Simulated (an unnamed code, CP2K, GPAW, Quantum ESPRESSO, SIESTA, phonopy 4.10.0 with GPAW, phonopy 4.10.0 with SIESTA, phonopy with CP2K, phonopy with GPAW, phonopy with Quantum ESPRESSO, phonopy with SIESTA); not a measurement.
# Cs3HS (Pm-3m): frozen phonons in the unit cell, part 2 of 3

Wanted: relaxed cell and Γ modes of Cs3HS (Pm-3m), from more than one program.

Quantum ESPRESSO 7.5; DFT PBEsol, plane waves, GBRV ultrasoft pseudopotentials (first level; the others are named where they enter).

So far, highest optical zone-centre mode (no LO-TO term) (cm⁻¹): step 5 (force constants by phonopy, Quantum ESPRESSO PBEsol (own …) 148.

The structure was built from a prototype and need not be the compound's stable phase.

**7. Displaced cells, GPAW LDA (own cell)**

Level of this step: DFT LDA, scalar-relativistic, plane waves, GPAW PAW setups (GPAW).

Contents of forces.py:

```python
import os
import numpy as np
from ase.io import read, write
from gpaw import GPAW, PW, FermiDirac
from glob import glob
from ase.parallel import parprint, world

def calculator(label):
    return GPAW(mode=PW(650), xc='LDA', kpts={'size': (4, 4, 4), 'gamma': True}, occupations=FermiDirac(0.01),
                convergence={'forces': 1e-4, 'density': 1e-7}, maxiter=200, txt=label + '.txt')

forces = []
for name in sorted(glob('POSCAR-*')):
    atoms = read(name, format='vasp')
    atoms.calc = calculator(name.replace('POSCAR', 'disp'))
    forces.append(atoms.get_forces())
    parprint(name, 'energy', round(atoms.get_potential_energy(), 6), 'eV  largest force', round(float(abs(forces[-1]).max()), 5), 'eV/A', flush=True)
if world.rank == 0:
    np.save('forces.npy', np.array(forces))
```

Contents of POSCAR:

```
H  S  Cs
 1.0000000000000000
     6.4599778999999984    0.0000000000000000    0.0000000000000000
     0.0000000000000000    6.4599778999999984    0.0000000000000000
     0.0000000000000000    0.0000000000000000    6.4599778999999984
 H   S   Cs 
   1   1   3
Direct
  0.0000000000000000  0.0000000000000000  0.0000000000000000
  0.4999999999999999  0.4999999999999999  0.4999999999999999
  0.4999999999999999  0.4999999999999999  0.0000000000000000
  0.4999999999999999  0.0000000000000000  0.4999999999999999
  0.0000000000000000  0.4999999999999999  0.4999999999999999
```

Contents of displace.py:

```python
import phonopy
from phonopy.interface.calculator import read_crystal_structure, write_supercells_with_displacements

cell, info = read_crystal_structure('POSCAR', interface_mode='vasp')
ph = phonopy.Phonopy(cell, supercell_matrix=[1, 1, 1], primitive_matrix='P')
ph.generate_displacements(distance=0.02)
write_supercells_with_displacements('vasp', ph.supercell, ph.supercells_with_displacements)
ph.save('phonopy_disp.yaml')
print(len(ph.supercells_with_displacements), 'displaced supercells of', len(ph.supercell), 'atoms')
```

Launch:

```
$ python displace.py
$ mpirun -n 4 gpaw python forces.py
```

Output:

```text
POSCAR-001 energy -13.317755 eV  largest force 0.00517 eV/A
POSCAR-002 energy -13.31727 eV  largest force 0.05188 eV/A
POSCAR-003 energy -13.317396 eV  largest force 0.0491 eV/A
```

Worked out from the results:

```yaml
net_force_left_over_by_displaced_cell: 0, 1.00e-5, 0 eV/Å
```

The largest force components lie between 0.0052 and 0.052 eV/Å. The forces are taken at 650 eV, well under the cutoff of the relaxation, so they carry a larger basis error.

**8. Force constants by phonopy, GPAW LDA (own cell)**

Contents of phonons.py:

```python
import numpy as np
import phonopy

ph = phonopy.load('phonopy_disp.yaml', produce_fc=False, is_nac=False)
f = np.load('forces.npy')
ph.forces = f - f.mean(axis=1, keepdims=True)
ph.produce_force_constants()
ph.symmetrize_force_constants()
ph.run_qpoints([[0, 0, 0]])
print('THz', np.round(ph.qpoints.frequencies[0], 3))
ph.set_irreps([0, 0, 0], degeneracy_tolerance=0.05)
ph.show_irreps()
```

Launch:

```
$ python phonons.py
```

Output:

```text
THz [-6.993 -6.993 -6.993 -0.83  -0.83  -0.83   0.     0.     0.     1.538
  1.538  1.538  4.803  4.803  4.803]

-------------------------------
  Irreducible representations
-------------------------------
q-point: [0. 0. 0.]
Point group: m-3m
Point group at q-point: m-3m

Original rotation matrices:

     1         2         3         4         5         6
 --------  --------  --------  --------  --------  --------
  1  0  0  -1  0  0   0 -1  0   0  1  0  -1  0  0   1  0  0
  0  1  0   0 -1  0   1  0  0  -1  0  0   0 -1  0   0  1  0
  0  0  1   0  0 -1   0  0  1   0  0 -1   0  0  1   0  0 -1

     7         8         9        10        11        12
 --------  --------  --------  --------  --------  --------
  0  1  0   0 -1  0   1  0  0  -1  0  0   0 -1  0   0  1  0
 -1  0  0   1  0  0   0 -1  0   0  1  0  -1  0  0   1  0  0
  0  0  1   0  0 -1   0  0 -1   0  0  1   0  0 -1   0  0  1

    13        14        15        16        17        18
 --------  --------  --------  --------  --------  --------
 -1  0  0   1  0  0   0  1  0   0 -1  0   0  0  1   0  0 -1
  0  1  0   0 -1  0   1  0  0  -1  0  0   1  0  0  -1  0  0
  0  0 -1   0  0  1   0  0 -1   0  0  1   0  1  0   0 -1  0

    19        20        21        22        23        24
 --------  --------  --------  --------  --------  --------
  0  0  1   0  0 -1   0  0  1   0  0 -1   0  0  1   0  0 -1
  0 -1  0   0  1  0  -1  0  0   1  0  0   0  1  0   0 -1  0
  1  0  0  -1  0  0   0 -1  0   0  1  0  -1  0  0   1  0  0

    25        26        27        28        29        30
 --------  --------  --------  --------  --------  --------
  0  0 -1   0  0  1   0  0 -1   0  0  1   0  0 -1   0  0  1
  1  0  0  -1  0  0   0 -1  0   0  1  0  -1  0  0   1  0  0
  0 -1  0   0  1  0  -1  0  0   1  0  0   0  1  0   0 -1  0

    31        32        33        34        35        36
 --------  --------  --------  --------  --------  --------
  0  0 -1   0  0  1   0  1  0   0 -1  0   1  0  0  -1  0  0
[...]
37        38        39        40        41        42
 --------  --------  --------  --------  --------  --------
[...]
43        44        45        46        47        48
 --------  --------  --------  --------  --------  --------
[...]
Transformation matrix:

 1.000  0.000  0.000
 0.000  1.000  0.000
 0.000  0.000  1.000

Rotation matrices after transformation matrix:

     E         i        C4        S4       C4^2       sgh
 --------  --------  --------  --------  --------  --------
[...]
C4        S4       C4^2       sgh       C2        sgd
 --------  --------  --------  --------  --------  --------
[...]
C4^2       sgh       C2        sgd       C3        S6
 --------  --------  --------  --------  --------  --------
[...]
C2        sgd       C3        S6        C4        S4
 --------  --------  --------  --------  --------  --------
[...]
C3        S6        C2        sgd       C3        S6
 --------  --------  --------  --------  --------  --------
[...]
C4        S4        C3        S6        C4        S4
 --------  --------  --------  --------  --------  --------
[...]
0  1  0   0 -1  0   0  0  1   0  0 -1   0  0  1   0  0 -1
  1  0  0  -1  0  0   1  0  0  -1  0  0   0 -1  0   0  1  0

    C3        S6        C2        sgd       C3        S6
 --------  --------  --------  --------  --------  --------
  0 -1  0   0  1  0  -1  0  0   1  0  0   0 -1  0   0  1  0
  0  0  1   0  0 -1   0  0  1   0  0 -1   0  0 -1   0  0  1
 -1  0  0   1  0  0   0  1  0   0 -1  0   1  0  0  -1  0  0

    C2        sgd       C3        S6        C4        S4
 --------  --------  --------  --------  --------  --------
 -1  0  0   1  0  0   0  1  0   0 -1  0   1  0  0  -1  0  0
  0  0 -1   0  0  1   0  0 -1   0  0  1   0  0 -1   0  0  1
  0 -1  0   0  1  0  -1  0  0   1  0  0   0  1  0   0 -1  0

Character table:

  1 (  -6.993): T1u
    ( 3,   0.0) ( 3, 180.0) ( 1,   0.0) ( 1, 180.0) ( 1, 180.0) ( 1,   0.0)
    ( 1,   0.0) ( 1, 180.0) ( 1, 180.0) ( 1,   0.0) ( 1, 180.0) ( 1,   0.0)
    ( 1, 180.0) ( 1,   0.0) ( 1, 180.0) ( 1,   0.0) ( 0,   0.0) ( 0,   0.0)
    ( 1, 180.0) ( 1,   0.0) ( 0,   0.0) ( 0,   0.0) ( 1,   0.0) ( 1, 180.0)
    ( 0,   0.0) ( 0,   0.0) ( 1, 180.0) ( 1,   0.0) ( 0,   0.0) ( 0,   0.0)
    ( 1,   0.0) ( 1, 180.0) ( 0,   0.0) ( 0,   0.0) ( 1,   0.0) ( 1, 180.0)
    ( 0,   0.0) ( 0,   0.0) ( 1, 180.0) ( 1,   0.0) ( 0,   0.0) ( 0,   0.0)
    ( 1, 180.0) ( 1,   0.0) ( 0,   0.0) ( 0,   0.0) ( 1,   0.0) ( 1, 180.0)

  4 (  -0.830): T2u
    ( 3,   0.0) ( 3, 180.0) ( 1, 180.0) ( 1,   0.0) ( 1, 180.0) ( 1,   0.0)
    ( 1, 180.0) ( 1,   0.0) ( 1, 180.0) ( 1,   0.0) ( 1,   0.0) ( 1, 180.0)
    ( 1, 180.0) ( 1,   0.0) ( 1,   0.0) ( 1, 180.0) ( 0,   0.0) ( 0,   0.0)
    ( 1,   0.0) ( 1, 180.0) ( 0,   0.0) ( 0,   0.0) ( 1, 180.0) ( 1,   0.0)
    ( 0,   0.0) ( 0,   0.0) ( 1,   0.0) ( 1, 180.0) ( 0,   0.0) ( 0,   0.0)
    ( 1, 180.0) ( 1,   0.0) ( 0,   0.0) ( 0,   0.0) ( 1, 180.0) ( 1,   0.0)
    ( 0,   0.0) ( 0,   0.0) ( 1,   0.0) ( 1, 180.0) ( 0,   0.0) ( 0,   0.0)
    ( 1,   0.0) ( 1, 180.0) ( 0,   0.0) ( 0,   0.0) ( 1, 180.0) ( 1,   0.0)

  7 (  -0.000): T1u
[...]
10 (   1.538): T1u
[...]
13 (   4.803): T1u
    ( 3,   0.0) ( 3, 180.0) ( 1,   0.0) ( 1, 180.0) ( 1, 180.0) ( 1,   0.0)
    ( 1,   0.0) ( 1, 180.0) ( 1, 180.0) ( 1,   0.0) ( 1, 180.0) ( 1,   0.0)
    ( 1, 180.0) ( 1,   0.0) ( 1, 180.0) ( 1,   0.0) ( 0,   0.0) ( 0,   0.0)
    ( 1, 180.0) ( 1,   0.0) ( 0,   0.0) ( 0,   0.0) ( 1,   0.0) ( 1, 180.0)
    ( 0,   0.0) ( 0,   0.0) ( 1, 180.0) ( 1,   0.0) ( 0,   0.0) ( 0,   0.0)
    ( 1,   0.0) ( 1, 180.0) ( 0,   0.0) ( 0,   0.0) ( 1,   0.0) ( 1, 180.0)
    ( 0,   0.0) ( 0,   0.0) ( 1, 180.0) ( 1,   0.0) ( 0,   0.0) ( 0,   0.0)
    ( 1, 180.0) ( 1,   0.0) ( 0,   0.0) ( 0,   0.0) ( 1,   0.0) ( 1, 180.0)
```

Worked out from the results:

| Quantity | Value |
| --- | --- |
| highest optical zone-centre mode (no LO-TO term) | 160.2 cm⁻¹ |
| lowest optical zone-centre mode | -233.3 cm⁻¹ |

No LO-TO term; unit eigenvectors of the mass-weighted matrix. Modes at Γ, with each element's share of the kinetic energy (negative means imaginary):

```tsv
mode	frequency (cm⁻¹)	symmetry	H %	S %	Cs %
1	-233.3	T1u	96	1	3
2	-233.3	T1u	96	1	3
3	-233.3	T1u	96	1	3
4	-27.7	T2u	0	0	100
5	-27.7	T2u	0	0	100
6	-27.7	T2u	0	0	100
7	0.0	T1u	0	7	92
8	0.0	T1u	0	7	92
9	0.0	T1u	0	7	92
10	51.3	T1u	4	16	80
11	51.3	T1u	4	16	80
12	51.3	T1u	4	16	80
13	160.2	T1u	0	75	25
14	160.2	T1u	0	75	25
15	160.2	T1u	0	75	25
```

The highest optical mode goes from 148 cm⁻¹ in the first level to 160 cm⁻¹, in a cell 4.0 % smaller, which alone would push it that way.

**9. Side by side: Quantum ESPRESSO PBEsol GBRV ultrasoft 40 (own cell) and GPAW LDA 650 (own cell)**

Both runs label their modes, so like is set beside like.

Numbers from this step:

* root-mean-square difference: 10.84 cm⁻¹
* largest difference: 15.42 cm⁻¹

Optical modes, paired by symmetry label. Frequencies side by side, by row:

```tsv
q (reciprocal lattice)	mode	Quantum ESPRESSO PBEsol GBRV ultrasoft 40 (own cell) (cm⁻¹)	GPAW LDA 650 (own cell) (cm⁻¹)
0 0 0	1	-217.8	-233.3
0 0 0	2	-217.8	-233.3
0 0 0	3	-217.8	-233.3
0 0 0	4	-22.31	-27.67
0 0 0	5	-22.31	-27.67
0 0 0	6	-22.31	-27.67
0 0 0	10	58.81	51.31
0 0 0	11	58.81	51.31
0 0 0	12	58.81	51.31
0 0 0	13	148.1	160.2
0 0 0	14	148.1	160.2
0 0 0	15	148.1	160.2
```

The largest difference on the solved modes is 15.4 cm⁻¹, 7.1 % of the first level's largest frequency in size, on a mode that goes from 218i to 233i cm⁻¹.

**10. Displaced cells, SIESTA PBEsol SZP**

Strictly confined atomic orbitals (SZP) keep the basis small; forces then carry an error of the basis and a ripple from the real-space grid.

This step: DFT PBEsol, numerical atomic orbitals (SZP), PseudoDojo norm-conserving pseudopotentials converted to PSML (SIESTA 5.4.2).

Contents of forces.py:

```python
import os
import numpy as np
from ase.io import read, write
from ase.units import Rydberg
from ase.calculators.siesta import Siesta
from ase.calculators.siesta.parameters import Species
from glob import glob

def calculator(label):
    return Siesta(label='siesta', directory=label, command='mpirun -n 4 siesta < PREFIX.fdf > PREFIX.out', xc='PBEsol', basis_set='SZP',
                  energy_shift=0.01 * Rydberg, mesh_cutoff=800 * Rydberg, spin='non-polarized', pseudo_path=os.path.abspath('pseudo'), symlink_pseudos=True,
                  species=[Species(symbol=e, basis_set='SZP', pseudopotential=e + '.psml') for e in ['H', 'S', 'Cs']],
                  fdf_arguments={'kgrid.MonkhorstPack': ['4 0 0 0.0', '0 4 0 0.0', '0 0 4 0.0'], 'SCF.DM.Tolerance': 1e-6, 'MaxSCFIterations': 200, 'SCF.MustConverge': True,
                                 'ElectronicTemperature': '0.01 eV', 'SCF.Mixer.Weight': 0.2, 'SCF.Mixer.History': 8, 'Diag.ParallelOverK': True,
                                 'Grid.CellSampling': ['0.5 0.5 0.0', '0.5 0.0 0.5', '0.0 0.5 0.5']})

forces = []
for name in sorted(glob('POSCAR-*')):
    atoms = read(name, format='vasp')
    atoms.calc = calculator(name.replace('POSCAR', 'disp'))
    forces.append(atoms.get_forces())
    print(name, 'energy', round(atoms.get_potential_energy(), 6), 'eV  largest force', round(float(abs(forces[-1]).max()), 5), 'eV/A', flush=True)
np.save('forces.npy', np.array(forces))
```

Contents of POSCAR:

```
H  S  Cs
 1.0000000000000000
     6.5474735000000024    0.0000000000000000    0.0000000000000000
     0.0000000000000000    6.5474735000000024    0.0000000000000000
     0.0000000000000000    0.0000000000000000    6.5474735000000024
 H   S   Cs 
   1   1   3
Direct
  0.0000000000000000  0.0000000000000000  0.0000000000000000
  0.5000000000000000  0.5000000000000000  0.5000000000000000
  0.5000000000000000  0.5000000000000000  0.0000000000000000
  0.5000000000000000  0.0000000000000000  0.5000000000000000
  0.0000000000000000  0.5000000000000000  0.5000000000000000
```

displace.py is that of step 7.

Launch:

```
$ python displace.py
$ python forces.py
```

Output:

```text
POSCAR-001 energy -2220.853823 eV  largest force 0.00635 eV/A
POSCAR-002 energy -2220.853016 eV  largest force 0.08452 eV/A
POSCAR-003 energy -2220.853377 eV  largest force 0.07533 eV/A
```

Worked out from the results:

| Property | Result |
| --- | --- |
| net force left over, by displaced cell | 0, 3.10e-4, 1.00e-5 eV/Å |

The largest force components lie between 0.0063 and 0.085 eV/Å.

**11. Force constants by phonopy, SIESTA PBEsol SZP**

phonons.py is that of step 8.

Launch:

```
$ python phonons.py
```

Output:

```text
THz [-7.7   -7.7   -7.7   -2.128 -2.128 -2.128 -0.    -0.     0.     1.746
  1.746  1.746  6.171  6.171  6.171]

-------------------------------
  Irreducible representations
-------------------------------
q-point: [0. 0. 0.]
Point group: m-3m
Point group at q-point: m-3m

Original rotation matrices:

     1         2         3         4         5         6
 --------  --------  --------  --------  --------  --------
  1  0  0  -1  0  0   0 -1  0   0  1  0  -1  0  0   1  0  0
  0  1  0   0 -1  0   1  0  0  -1  0  0   0 -1  0   0  1  0
  0  0  1   0  0 -1   0  0  1   0  0 -1   0  0  1   0  0 -1

     7         8         9        10        11        12
 --------  --------  --------  --------  --------  --------
[...]
13        14        15        16        17        18
 --------  --------  --------  --------  --------  --------
[...]
37        38        39        40        41        42
[...]
43        44        45        46        47        48
[...]
Transformation matrix:

 1.000  0.000  0.000
 0.000  1.000  0.000
[...]
C2        sgd       C3        S6        C4        S4
[...]
C3        S6        C2        sgd       C3        S6
[...]
C4        S4        C3        S6        C4        S4
[...]
C3        S6        C2        sgd       C3        S6
 --------  --------  --------  --------  --------  --------
[...]
C2        sgd       C3        S6        C4        S4
 --------  --------  --------  --------  --------  --------
[...]
0  0 -1   0  0  1   0  0 -1   0  0  1   0  0 -1   0  0  1
  0 -1  0   0  1  0  -1  0  0   1  0  0   0  1  0   0 -1  0

Character table:

  1 (  -7.700): T1u
    ( 3,   0.0) ( 3, 180.0) ( 1,   0.0) ( 1, 180.0) ( 1, 180.0) ( 1,   0.0)
    ( 1,   0.0) ( 1, 180.0) ( 1, 180.0) ( 1,   0.0) ( 1, 180.0) ( 1,   0.0)
    ( 1, 180.0) ( 1,   0.0) ( 1, 180.0) ( 1,   0.0) ( 0,   0.0) ( 0,   0.0)
[...]
4 (  -2.128): T2u
[...]
7 (  -0.000): T1u
[...]
10 (   1.746): T1u
[...]
13 (   6.171): T1u
[...]
( 0,   0.0) ( 0,   0.0) ( 1, 180.0) ( 1,   0.0) ( 0,   0.0) ( 0,   0.0)
    ( 1, 180.0) ( 1,   0.0) ( 0,   0.0) ( 0,   0.0) ( 1,   0.0) ( 1, 180.0)
```

Numbers from this step:

```
highest optical zone-centre mode (no LO-TO term) : 205.8 cm⁻¹
lowest optical zone-centre mode                  : -256.9 cm⁻¹
```

No LO-TO term; unit eigenvectors of the mass-weighted matrix. Modes at Γ, with each element's share of the kinetic energy (negative means imaginary):

```tsv
mode	frequency (cm⁻¹)	symmetry	H %	S %	Cs %
1	-256.9	T1u	96	1	3
2	-256.9	T1u	96	1	3
3	-256.9	T1u	96	1	3
4	-71.0	T2u	0	0	100
5	-71.0	T2u	0	0	100
6	-71.0	T2u	0	0	100
7	0.0	T1u	0	7	92
8	0.0	T1u	0	7	92
9	0.0	T1u	0	7	92
10	58.2	T1u	4	15	81
11	58.2	T1u	4	15	81
12	58.2	T1u	4	15	81
13	205.8	T1u	0	76	23
14	205.8	T1u	0	76	23
15	205.8	T1u	0	76	23
```

Displacements in mode 3 (-256.9 cm⁻¹), the largest set to 1:
```
H1   1.00  0.00  0.00
S2   0.02  0.00  0.00
Cs3 -0.01  0.00  0.00
Cs4 -0.01  0.00  0.00
Cs5  0.01  0.00  0.00
```

Displacements in mode 5 (-71.0 cm⁻¹), the largest set to 1:
```
H1   0.00  0.00  0.00
S2   0.00  0.00  0.00
Cs3  0.00 -0.05  0.00
Cs4  0.00  0.00  1.00
Cs5  0.00  0.05 -1.00
```

The highest optical mode goes from 148 cm⁻¹ in the first level to 206 cm⁻¹ in the same cell.

**12. The two compared: Quantum ESPRESSO PBEsol GBRV ultrasoft 40 (own cell) and SIESTA PBEsol SZP**

Numbers from this step:

* root-mean-square difference: 42.51 cm⁻¹
* largest difference: 57.79 cm⁻¹

Optical modes, paired by symmetry label. Frequencies side by side, by row:

```tsv
q (reciprocal lattice)	mode	Quantum ESPRESSO PBEsol GBRV ultrasoft 40 (own cell) (cm⁻¹)	SIESTA PBEsol SZP (cm⁻¹)
0 0 0	1	-217.8	-256.9
0 0 0	2	-217.8	-256.9
0 0 0	3	-217.8	-256.9
0 0 0	4	-22.31	-70.98
0 0 0	5	-22.31	-70.98
0 0 0	6	-22.31	-70.98
0 0 0	10	58.81	58.24
0 0 0	11	58.81	58.24
0 0 0	12	58.81	58.24
0 0 0	13	148.1	205.8
0 0 0	14	148.1	205.8
0 0 0	15	148.1	205.8
```

The largest difference on the solved modes is 57.8 cm⁻¹, 27 % of the first level's largest frequency in size, on a mode that goes from 148 to 206 cm⁻¹.

**13. Displaced cells, CP2K GFN1-xTB**

Extended tight binding keeps a minimal basis and fitted matrix elements, to save cost against DFT; its parameters were fitted to molecules.

This step: GFN1-xTB tight binding, periodic (CP2K 2026.2).

Contents of forces.py:

```python
import os
import numpy as np
from ase.io import read, write
from ase.calculators.cp2k import CP2K
from glob import glob

INP = '''&FORCE_EVAL
 &DFT
  &QS
   METHOD xTB
   EPS_DEFAULT 1E-12
   &XTB
    GFN_TYPE 1
    DO_EWALD T
    CHECK_ATOMIC_CHARGES F
   &END
  &END
  &POISSON
   &EWALD
    EWALD_TYPE SPME
    ALPHA 1.0
    GMAX 75
   &END
  &END
  &KPOINTS
   SCHEME MONKHORST-PACK 4 4 4
   GAMMA_CENTERED T
  &END
  &SCF
   EPS_SCF 1E-6
   SCF_GUESS ATOMIC
   ADDED_MOS 10
   &DIAGONALIZATION
   &END
   &MIXING
    METHOD BROYDEN_MIXING
    ALPHA 0.2
    NBUFFER 10
   &END
   &SMEAR
    METHOD FERMI_DIRAC
    ELECTRONIC_TEMPERATURE 300
   &END
  &END
 &END
&END'''

def calculator(label):
    return CP2K(command='mpirun -n 4 cp2k.psmp -s', label=label, xc=None, basis_set=None, basis_set_file=None, potential_file=None,
                pseudo_potential=None, cutoff=None, max_scf=200, poisson_solver=None, stress_tensor=False, print_level='MEDIUM', inp=INP)

forces = []
for name in sorted(glob('POSCAR-*')):
    atoms = read(name, format='vasp')
    atoms.calc = calculator(name.replace('POSCAR', 'disp'))
    forces.append(atoms.get_forces())
    print(name, 'energy', round(atoms.get_potential_energy(), 6), 'eV  largest force', round(float(abs(forces[-1]).max()), 5), 'eV/A', flush=True)
    atoms.calc.close()
np.save('forces.npy', np.array(forces))
```

POSCAR is that of step 10.

displace.py: that of step 10 with these lines changed.

```diff
@@ -5,3 +5,3 @@
 ph = phonopy.Phonopy(cell, supercell_matrix=[1, 1, 1], primitive_matrix='P')
-ph.generate_displacements(distance=0.02)
+ph.generate_displacements(distance=0.03)
 write_supercells_with_displacements('vasp', ph.supercell, ph.supercells_with_displacements)
```

Launch:

```
$ python displace.py
$ python forces.py
```

Output:

```text
POSCAR-001 energy -134.243046 eV  largest force 0.01907 eV/A
POSCAR-002 energy -134.242812 eV  largest force 0.01505 eV/A
POSCAR-003 energy -134.242597 eV  largest force 0.02081 eV/A
```

Numbers from this step:

| Property | Result |
| --- | --- |
| net force left over, by displaced cell | 0, 0, 0 eV/Å |

The largest force components lie between 0.015 and 0.021 eV/Å.

[end of part 2 of 3]

[Host names and launcher messages were left out of these logs when they were recorded.]

[Logs are printed without paths, hosts, clocks, repeated set-up lines and the standing remarks that a program may print on its own settings, such as how far it seeks lower states.]

[Hosts, paths, dates, database ids (printed as entryN), source tags and the programs' standing remarks are cut or masked in the printed files.]
